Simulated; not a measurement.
## From contact to tunnelling in a linear Al chain

Aim: how does the conductance of a linear Al chain fall as one bond is opened?

Main program and level: unnamed code; DFT PBE, plane waves, PAW; relaxation of a chain's period, in the first sound run; inputs show where later runs differ.

## Step 1: Set-up

The cell holds 1 atom: 1 Al. Its edges and angles: a = 7.500 Å, b = 7.500 Å, c = 2.251 Å, α = 90.0°, β = 90.0°, γ = 90.0°. Vacuum lies along a and b. The structure's axis is c.

Structure file:

```cif
data_structure
_symmetry_space_group_name_H-M 'P 1'
_symmetry_Int_Tables_number 1
_cell_length_a 7.5000
_cell_length_b 7.5000
_cell_length_c 2.2506
_cell_angle_alpha 90.000
_cell_angle_beta 90.000
_cell_angle_gamma 90.000
_cell_volume 126.60
loop_
_atom_site_label
_atom_site_type_symbol
_atom_site_fract_x
_atom_site_fract_y
_atom_site_fract_z
_atom_site_occupancy
Al1 Al 0.50000 0.50000 0.00000 1
```

## Step 2: Relaxing the period

Band widths follow the bond lengths, so the chain is relaxed first. The atoms and the third cell vector are free; the box across stays fixed as vacuum. Moments are seeded so that a magnetic state can form if it lies lower. A Fermi-Dirac smearing is set since the result may be a metal. The pressure printed is a third of the stress's trace over the whole box, vacuum included; only the stress along the axis is relaxed.

input.yaml

```yaml
crystal:
  lattice:
    - [7.5, 0.0, 0.0]
    - [0.0, 7.5, 0.0]
    - [0.0, 0.0, 2.2506]
  atoms:
    - { symbol: Al, position: [0.5, 0.5, 0.0], spin: 0.5 }
magnetization:
  spin_polarized: true
kpoints:
  mp_grid: { grid: [1, 1, 36] }
scf:
  occupations: { method: fermi_dirac, width: 0.05 }
hamiltonian:
  xc: pbe
relax:
  cell: { fix: [a, b, alpha, beta, gamma] }
  max_steps: 60
```

On the command line:

```sh
$ dft run input.yaml --threads 4 --pin off --max-ram 8192MiB --backend cpu --events-out ev --progress --plain --runs-dir out
```

Numbers of over 12 decimals in the logs are rounded to 6 here.

What it wrote:

```text
Engine: dft, aarch64-unknown-linux-gnu
Pseudopotentials: kind: paw
Pseudopotential: Al, paw, valence charge 3, recommended cutoff 420 eV (normal), Al.paw
Functional definition: PBE
  parameter kappa = 0.804
  parameter beta = 0.066725
  exchange = pbe_x(kappa = kappa, mu = beta*pi^2/3)
  correlation = pbe_c(beta = beta)
Crystal: 1 atoms, lattice volume = 126.596 Å³
Basis set: ecut = 420 eV, 2463 PW (Γ), exchange–correlation on 108×108×32 points (8 copies of the dense FFT grid, shifted against one another)
Bands: 6, of which v1, the nominal top of the filled ones, is band 2 counted from 1 (1 counted from 0)
Symmetry: 16 space group operations
Space group: P4/mmm (ITA 123), of the structure as read, at distance tolerance 5.0e-5 Å
Magnetic group: BNS 123.339 (UNI 999), of the structure as read, at distance tolerance 5.0e-5 Å
k-points: 19 of 36
Non-local potential: Al, projectors of the file, l = 0: 2, l = 1: 2, l = 2: 1
PAW form: soft (Blöchl's): semilocal exchange-correlation on the pseudo side does not see the compensation charge
PAW one-centre angular grid: Al, 110 points (default); XC on 64 Gauss nodes
Initial density: superposition of atomic densities (neutral atoms: chi_scale 0, normalization atom)
Starting moments: Σ|m| = 0.5 μB on 1 of 1 site
Initial wavefunctions: pseudopotential atomic-orbital guess
Functional: x = pbe(κ = 0.804, μ = 0.219515), c = pbe(β = 0.066725)
SCF iter   1: F=—  HF=-535.624706 eV  |F-HF|=—  |Δ(HF+E_count)|=         —  Δρ=1.09e-2 (↑8.44e-3 ↓1.09e-2)  dr2=6.71e-1  dr2_m=7.73e-3  M=0.274 μB ∫|m|=0.274 μB  β_m=0.30  ethr=3.10e-3  ⟨swp⟩=6.4  Hψ=2669  notcnv=0
preconditioner: auto → LDOS  [metal: Δε(μ)=0.097 eV  Ē_g=7.841 eV  σ=0.050 eV  W_gap=0.45  n_scr=8 (ndim 8)  ℏωp=5.5 eV  f_vac=0.381  D(μ)=1.32/eV (n_scr^D=8)]
spin=Collinear: LDOS preconditioning applied to the charge; magnetization (m = ρ↑ − ρ↓) channel mixes plain (no charge-response kernel on spin).
SCF iter   2: F=—  HF=-535.526384 eV  |F-HF|=—  |Δ(HF+E_count)|=   9.83e-2  Δρ=8.03e-3 (↑6.17e-3 ↓8.03e-3)  dr2=3.74e-1  dr2_m=4.78e-3  M=0.243 μB ∫|m|=0.243 μB  β_m=0.30  ethr=3.10e-3  ⟨swp⟩=2.1  Hψ=640  notcnv=0  defer=16
preconditioner: auto → none  [insulator: Δε(μ)=0.147 eV  Ē_g=7.954 eV  σ=0.050 eV  W_gap=0.62  n_scr=8 (ndim 8)  ℏωp=5.7 eV  f_vac=0.414  D(μ)=1.18/eV (n_scr^D=8)  ε∞_Penn≈1.5]
SCF iter   3: F=—  HF=-535.378825 eV  |F-HF|=—  |Δ(HF+E_count)|=   1.48e-1  Δρ=3.21e-3 (↑3.21e-3 ↓2.73e-3)  dr2=1.39e-2  dr2_m=2.96e-3  M=0.213 μB ∫|m|=0.213 μB  β_m=0.30  ethr=3.10e-3  ⟨swp⟩=2.4  Hψ=434  notcnv=0  defer=16
SCF iter   4: F=—  HF=-535.403593 eV  |F-HF|=—  |Δ(HF+E_count)|=   2.48e-2  Δρ=1.80e-3 (↑1.57e-3 ↓1.80e-3)  dr2=4.56e-3  dr2_m=1.72e-3  M=0.195 μB ∫|m|=0.196 μB  β_m=0.30  ethr=4.63e-4  ⟨swp⟩=2.8  Hψ=472  notcnv=0  defer=19
SCF iter   5: F=—  HF=-535.410619 eV  |F-HF|=—  |Δ(HF+E_count)|=   7.03e-3  Δρ=9.94e-4 (↑9.94e-4 ↓9.35e-4)  dr2=2.63e-5  dr2_m=1.08e-3  M=0.178 μB ∫|m|=0.180 μB  β_m=0.30  ethr=1.52e-4  ⟨swp⟩=2.8  Hψ=410  notcnv=0  defer=19
SCF iter   6: F=—  HF=-535.411877 eV  |F-HF|=—  |Δ(HF+E_count)|=   1.26e-3  Δρ=7.82e-4 (↑7.82e-4 ↓7.74e-4)  dr2=2.64e-6  dr2_m=7.02e-4  M=0.164 μB ∫|m|=0.166 μB  β_m=0.30  ethr=8.77e-7  ⟨swp⟩=2.4  Hψ=376  notcnv=0  defer=19
SCF iter   7: F=—  HF=-535.412770 eV  |F-HF|=—  |Δ(HF+E_count)|=   8.93e-4  Δρ=6.45e-4 (↑6.39e-4 ↓6.45e-4)  dr2=3.35e-7  dr2_m=4.79e-4  M=0.151 μB ∫|m|=0.153 μB  β_m=0.30  ethr=8.81e-8  ⟨swp⟩=2.1  Hψ=383  notcnv=0  defer=19
Mixer restart at iter 7: flushing history
spin-set hold released at iteration 7 (site moments contracting): the magnetisation degrees of freedom join the quasi-Newton model from the next iteration; the mixer history was flushed
SCF iter   8: F=—  HF=-535.413443 eV  |F-HF|=—  |Δ(HF+E_count)|=   6.73e-4  Δρ=5.44e-4 (↑5.43e-4 ↓5.44e-4)  dr2=3.16e-8  dr2_m=3.42e-4  M=0.138 μB ∫|m|=0.140 μB  β_m=0.43  ethr=1.12e-8  ⟨swp⟩=2.8  Hψ=317  notcnv=0  defer=19
SCF iter   9: F=—  HF=-535.415368 eV  |F-HF|=—  |Δ(HF+E_count)|=   1.92e-3  Δρ=2.97e-4 (↑2.97e-4 ↓2.96e-4)  dr2=1.81e-8  dr2_m=1.02e-4  M=0.085 μB ∫|m|=0.088 μB  β_m=0.44  ethr=1.05e-9  ⟨swp⟩=4.1  Hψ=482  notcnv=0  defer=19
SCF iter  10: F=—  HF=-535.416627 eV  |F-HF|=—  |Δ(HF+E_count)|=   1.26e-3  Δρ=1.36e-4 (↑1.29e-4 ↓1.36e-4)  dr2=1.77e-6  dr2_m=2.02e-5  M=0.033 μB ∫|m|=0.034 μB  β_m=0.73  ethr=6.02e-10  ⟨swp⟩=5.1  Hψ=471  notcnv=0  defer=19
SCF iter  11: F=—  HF=-535.416830 eV  |F-HF|=—  |Δ(HF+E_count)|=   2.04e-4  Δρ=1.97e-5 (↑1.97e-5 ↓1.51e-5)  dr2=1.67e-7  dr2_m=3.40e-7  M=-0.003 μB ∫|m|=0.003 μB  β_m=0.69  ethr=6.02e-10  ⟨swp⟩=5.2  Hψ=504  notcnv=0  defer=19
SCF iter  12: F=—  HF=-535.416832 eV  |F-HF|=—  |Δ(HF+E_count)|=   2.02e-6  Δρ=3.52e-6 (↑3.52e-6 ↓3.41e-6)  dr2=8.39e-10  dr2_m=1.38e-8  M=0.000 μB ∫|m|=0.000 μB  β_m=0.84  ethr=6.02e-10  ⟨swp⟩=4.9  Hψ=563  notcnv=0
SCF iter  13: F=—  HF=-535.416832 eV  |F-HF|=—  |Δ(HF+E_count)|=   4.97e-8  Δρ=1.21e-6 (↑1.21e-6 ↓1.12e-6)  dr2=2.81e-10  dr2_m=1.56e-9  M=-0.000 μB ∫|m|=0.000 μB  β_m=0.92  ethr=2.80e-11  ⟨swp⟩=4.0  Hψ=506  notcnv=0
SCF iter  14: F=—  HF=-535.416832 eV  |F-HF|=—  |Δ(HF+E_count)|=   1.98e-8  Δρ=7.04e-8 (↑6.98e-8 ↓7.04e-8)  dr2=8.50e-14  dr2_m=5.70e-12  M=-0.000 μB ∫|m|=0.000 μB  β_m=0.96  ethr=9.38e-12  ⟨swp⟩=3.8  Hψ=473  notcnv=0
SCF iter  15: F=-535.416832 eV  HF=-535.416832 eV  |F-HF|=3.41e-13  |Δ(HF+E_count)|=  6.98e-11  Δρ=9.59e-9 (↑9.59e-9 ↓8.72e-9)  dr2=9.71e-15  dr2_m=9.64e-14  M=-0.000 μB ∫|m|=0.000 μB  ethr=1.00e-12  ⟨swp⟩=2.0  Hψ=381  notcnv=0
WARN: the starting moments were not kept: the SCF closed with an absolute magnetisation of 2.1e-6 μB, where they sum to 0.5 μB in size (1 site). That is at most 0.1 of that sum. Measured as dr2_m measures the in/out step, that magnetisation stands 3.4e-13 eV from none, at or under the dr2_threshold of 1.0e-7 eV: it is no larger than a step whose dr2_m would equal this threshold. The system may hold no moment; this SC [...]
SCF 1 converged in 15 iterations: F = -535.416832 eV  dr2 = 9.71e-15
  greatest PAW one-centre occupation: 0.508 electrons in one spin orbital (limit 2), on the Al atom at site 0 (counted from 0), in its partial waves of l = 0
relax step   1: F+E_penalty+E_count = -535.41683240 eV  Δ(F+E_penalty+E_count) = +0.000e0 eV  max|allowed force component| = 0.000e0 eV/Å  Δτ_max = 0.0000 Å  P = +2.042 GPa  Ω = 126.596 Å³  fix = [a, b, alpha, beta, gamma]  reactions: a +0.205, b +0.205 GPa  (15 SCF iters, dr2 threshold 1.00e-7 eV, accepted)
Crystal: 1 atoms, lattice volume = 132.127 Å³
[...]
SCF iter   5: F=-535.565011 eV  HF=-535.565011 eV  |F-HF|=1.84e-7  |Δ(HF+E_count)|=   6.21e-7  Δρ=5.98e-6 (↑5.98e-6 ↓5.79e-6)  dr2=1.58e-9  dr2_m=4.24e-8  M=-0.002 μB ∫|m|=0.002 μB  β_m=0.86  ethr=3.33e-9  ⟨swp⟩=4.2  Hψ=535  notcnv=0
iter 6 did not close the SCF: its close was put off for a magnetic moment that had not settled (scf_convergence_deferred on its scf_iter line)
SCF iter   6: F=-535.565012 eV  HF=-535.565012 eV  |F-HF|=3.59e-8  |Δ(HF+E_count)|=   5.72e-7  Δρ=3.15e-6 (↑2.08e-6 ↓3.15e-6)  dr2=3.35e-9  dr2_m=8.02e-9  M=-0.001 μB ∫|m|=0.001 μB  β_m=0.93  ethr=5.27e-11  ⟨swp⟩=1.2  Hψ=711  notcnv=0
iter 7 did not close the SCF: its close was put off for a magnetic moment that had not settled (scf_convergence_deferred on its scf_iter line)
SCF iter   7: F=-535.565012 eV  HF=-535.565012 eV  |F-HF|=6.39e-9  |Δ(HF+E_count)|=   1.09e-7  Δρ=1.09e-6 (↑1.09e-6 ↓1.05e-6)  dr2=2.29e-11  dr2_m=1.41e-9  M=-0.000 μB ∫|m|=0.000 μB  β_m=0.96  ethr=5.27e-11  ⟨swp⟩=1.0  Hψ=698  notcnv=0
SCF iter   8: F=-535.565012 eV  HF=-535.565012 eV  |F-HF|=1.52e-11  |Δ(HF+E_count)|=   2.32e-8  Δρ=1.23e-7 (↑1.23e-7 ↓8.25e-8)  dr2=5.89e-11  dr2_m=1.91e-12  M=0.000 μB ∫|m|=0.000 μB  ethr=1.00e-12  ⟨swp⟩=1.0  Hψ=762  notcnv=0
the starting moments were not kept: the SCF closed with an absolute magnetisation of 2.8e-6 μB, where they sum to 0.5 μB in size (1 site). That is at most 0.1 of that sum. Measured as dr2_m measures the in/out step, that magnetisation stands 6.0e-13 eV from none, at or under the dr2_threshold of 1.0e-7 eV: it is no larger than a step whose dr2_m would equal this threshold.
SCF 3 converged in 8 iterations: F = -535.565012 eV  dr2 = 5.89e-11
  greatest PAW one-centre occupation: 0.486 electrons in one spin orbital (limit 2), on the Al atom at site 0 (counted from 0), in its partial waves of l = 0
relax step   3: F+E_penalty+E_count = -535.56501172 eV  Δ(F+E_penalty+E_count) = -2.018e-2 eV  max|allowed force component| = 0.000e0 eV/Å  Δτ_max = 0.0000 Å  P = +0.280 GPa  Ω = 134.939 Å³  energy of the carried Pulay correction = -4.887e-4 eV  fix = [a, b, alpha, beta, gamma]  reactions: a +0.201, b +0.201 GPa  (8 SCF iters, dr2 threshold 1.00e-7 eV, accepted)
[...]
relax step   4: F+E_penalty+E_count = -535.56621365 eV  Δ(F+E_penalty+E_count) = -1.202e-3 eV  max|allowed force component| = 0.000e0 eV/Å  Δτ_max = 0.0000 Å  P = +0.136 GPa  Ω = 135.855 Å³  energy of the carried Pulay correction = -5.407e-4 eV  fix = [a, b, alpha, beta, gamma]  reactions: a +0.200, b +0.200 GPa  (8 SCF iters, dr2 threshold 1.00e-7 eV, accepted)
Basis set: ecut = 420 eV, 2633 PW (Γ), exchange–correlation on 108×108×36 points (8 copies of the dense FFT grid, shifted against one another)
Initial wavefunctions: pseudopotential atomic-orbital guess (no wavefunctions were taken with the density)
iter 1 solved again at ethr=1.05e-6 eV; its pass at ethr=3.10e-3 eV (dr2=3.16e-5 eV) is discarded
SCF iter   1: F=—  HF=-535.567335 eV  |F-HF|=—  |Δ(HF+E_count)|=         —  Δρ=2.57e-5 (↑2.57e-5 ↓2.57e-5)  dr2=3.53e-7  dr2_m=9.11e-14  M=0.000 μB ∫|m|=0.000 μB  β_m=0.30  ethr=1.05e-6  ⟨swp⟩=2.7  Hψ=3252  notcnv=0
preconditioner: auto → none  [insulator: Δε(μ)=0.167 eV  Ē_g=7.089 eV  σ=0.050 eV  W_gap=0.68  n_scr=8 (ndim 8)  ℏωp=5.5 eV  f_vac=0.475  D(μ)=1.27/eV (n_scr^D=8)  ε∞_Penn≈1.6]
SCF iter   2: F=—  HF=-535.567338 eV  |F-HF|=—  |Δ(HF+E_count)|=   3.67e-6  Δρ=1.82e-5 (↑1.82e-5 ↓1.82e-5)  dr2=1.68e-7  dr2_m=6.66e-14  M=0.000 μB ∫|m|=0.000 μB  β_m=0.62  ethr=1.18e-8  ⟨swp⟩=2.1  Hψ=284  notcnv=0
SCF iter   3: F=—  HF=-535.567347 eV  |F-HF|=—  |Δ(HF+E_count)|=   9.00e-6  Δρ=9.74e-7 (↑9.73e-7 ↓9.74e-7)  dr2=1.19e-9  dr2_m=2.31e-14  M=0.000 μB ∫|m|=0.000 μB  β_m=0.72  ethr=5.60e-9  ⟨swp⟩=2.0  Hψ=294  notcnv=0
SCF iter   4: F=—  HF=-535.567347 eV  |F-HF|=—  |Δ(HF+E_count)|=   6.99e-9  Δρ=5.60e-8 (↑5.53e-8 ↓5.60e-8)  dr2=2.68e-11  dr2_m=1.42e-14  M=0.000 μB ∫|m|=0.000 μB  β_m=0.71  ethr=3.96e-11  ⟨swp⟩=2.0  Hψ=290  notcnv=0
SCF iter   5: F=—  HF=-535.567347 eV  |F-HF|=—  |Δ(HF+E_count)|=   8.54e-9  Δρ=4.53e-8 (↑4.52e-8 ↓4.53e-8)  dr2=2.73e-11  dr2_m=1.04e-14  M=0.000 μB ∫|m|=0.000 μB  β_m=0.71  ethr=1.00e-12  ⟨swp⟩=8.1  Hψ=946  notcnv=0
SCF iter   6: F=-535.567347 eV  HF=-535.567347 eV  |F-HF|=3.18e-12  |Δ(HF+E_count)|=  1.34e-10  Δρ=2.66e-8 (↑2.57e-8 ↓2.66e-8)  dr2=6.47e-12  dr2_m=6.66e-15  M=0.000 μB ∫|m|=0.000 μB  ethr=1.00e-12  ⟨swp⟩=4.0  Hψ=818  notcnv=0
the starting moments were not kept: the SCF closed with an absolute magnetisation of 1.0e-6 μB, where they sum to 0.5 μB in size (1 site). That is at most 0.1 of that sum. Measured as dr2_m measures the in/out step, that magnetisation stands 7.0e-14 eV from none, at or under the dr2_threshold of 1.0e-11 eV: it is no larger than a step whose dr2_m would equal this threshold.
SCF 5 converged in 6 iterations: F = -535.567347 eV  dr2 = 6.47e-12
relax step   5: F+E_penalty+E_count = -535.56734720 eV  Δ(F+E_penalty+E_count) = -1.134e-3 eV  max|allowed force component| = 0.000e0 eV/Å  Δτ_max = 0.0000 Å  P = +0.147 GPa  Ω = 135.855 Å³  fix = [a, b, alpha, beta, gamma]  reactions: a +0.206, b +0.206 GPa  stress off target by 2.88e-2 GPa on what of the cell is left free  SCF on the basis re-selected at this cell (its energy is not comparable with the rows above)  (6 SCF iters)
basis re-selected at this cell: Δ(F+E_penalty+E_count) = -1.134e-3 eV, ΔP = +0.011 GPa vs the last step (what re-selecting the basis moved, of the pressure what is left beyond the Pulay correction that the steps carried, after the strain that the cell walked since its last selection, with what the two solves' SCF thresholds leave and, on support functions, any second-order correction that the steps lacked; it is no measure of the basis error at this ecutwfc). The dense FFT grid was sized anew with the basis: this SCF ran on 54×54×18 points, the steps before it on 54×54×16, so part of this shift can come from that change (see relax.cell in the input reference). [rest of the remark cut]
SCF converged after 6 iterations
Magnetization: 0.0000 μB (1.5000 up, 1.5000 down)
Absolute magnetization: 0.0000 μB (∫|ρ↑−ρ↓|, with the PAW one-centre terms)
Spin contamination: 0.0000 ħ² per cell (⟨S²⟩ above its minimum at these occupations)
Per-site moments (μB) at R_I (Å): [(1.586197281073068e-7, 0.996267)]
Free energy (F): -535.567347 eV
Harris-Foulkes:  -535.567347 eV  (|F-HF|=3.18e-12)
Internal energy: -535.556339 eV  (E = F + TS)
E sigma→0 (E₀):  -535.561843 eV
Entropy (-TS):   -0.011008 eV (-11.008 meV/atom)
Fermi energy:    -2.517210 eV
--- Per-component energies (eV) ---
  E_band       = -16.705831
  E_kinetic    = 19.220523
  E_local      = -73.565392  (includes V_loc(G=0)·N_el)
  E_nonlocal   = 11.198133
  E_hartree    = 27.592665
  E_xc         = -36.813498
  E_vxc        = -24.965564  (∫ρ·V_xc dr)
  E_paw        = -467.448410  (= ΣΔE_a)
  E_vpaw       = -3.778875  (= ΣTr[D̂ρ^β])
  E_aug_tail   = -0.000002  (compensation charges beyond the density's cutoff)
  E_ewald      = -15.740358
  E_smearing   = -0.011008  (= −TS)
  E_closure    = 0.000000  (closes the sum)
  Σ components = -535.567347   (vs F -535.567347, Δ=0.00e0)
--- Forces (eV/Å), atoms counted from 1 ---
  atom   1  Al     0.00000000    -0.00000000     0.00000000
  max |Σ_I F_I| component: 1.97e-31 eV/Å
--- Stress (GPa, compression-positive) ---
        0.205513       0.000000       0.000000
        0.000000       0.205513       0.000000
        0.000000       0.000000       0.028842
  P = ⅓ Tr σ = 0.1466 GPa (1.466 kbar)
--- Relaxed structure (4 steps of the walk, 4 accepted, 1 SCFs on fresh bases) ---
  F+E_penalty+E_count = -535.56734720 eV   max|allowed force component| = 0.000e0 eV/Å   (the final SCF, on the basis selected at the relaxed cell)
  cell:  # Å, volume = 135.8546 Å³
    - [7.5, 0.0, 0.0]
    - [0.0, 7.5, 0.0]
    - [0.0, 0.0, 2.415193]
  atoms:
    - { symbol: Al, position: [0.5, 0.5, 0.0] }
```

Elapsed: 4.5 s, on 4 threads of Arm Neoverse V1, shared host; peak memory 0.34 GiB; 17 s of CPU time.

The steps of the relaxation:

```csv
step,energy less that of the first step (eV),largest force component (eV/Å),pressure (GPa),volume (Å³)
1,0.0000,0.0000,2.04,126.60
2,-0.1280,0.0000,0.78,132.13
3,-0.1482,0.0000,0.28,134.94
4,-0.1494,0.0000,0.14,135.85
5*,-0.1505,0.0000,0.15,135.85
```

Relaxation steps marked * repeat the geometry before them on a plane-wave basis chosen anew for their cell, so energy and pressure can jump there.

| cell as run | before | after | change |
| --- | --- | --- | --- |
| c (Å) | 2.251 | 2.415 | +7.3 % |

Final coordinates:

```cif
data_structure
_symmetry_space_group_name_H-M 'P 1'
_symmetry_Int_Tables_number 1
_cell_length_a 7.5000
_cell_length_b 7.5000
_cell_length_c 2.4152
_cell_angle_alpha 90.000
_cell_angle_beta 90.000
_cell_angle_gamma 90.000
_cell_volume 135.85
loop_
_atom_site_label
_atom_site_type_symbol
_atom_site_fract_x
_atom_site_fract_y
_atom_site_fract_z
_atom_site_occupancy
Al1 Al 0.50000 0.50000 0.00000 1
```

This step gave:

```
energy at zero smearing    : -535.5618 eV
cell length along the wire : 2.415 Å
```

The cell's length comes to 2.415 Å with no moment.

(Part 1 of 4 ends here.)

[Logs are printed without paths, hosts, clocks, repeated set-up lines and the standing remarks that a program may print on its own settings, such as how far it seeks lower states.]

[Hosts, paths, dates, database ids (printed as entryN), source tags and the programs' standing remarks are cut or masked in the printed files.]
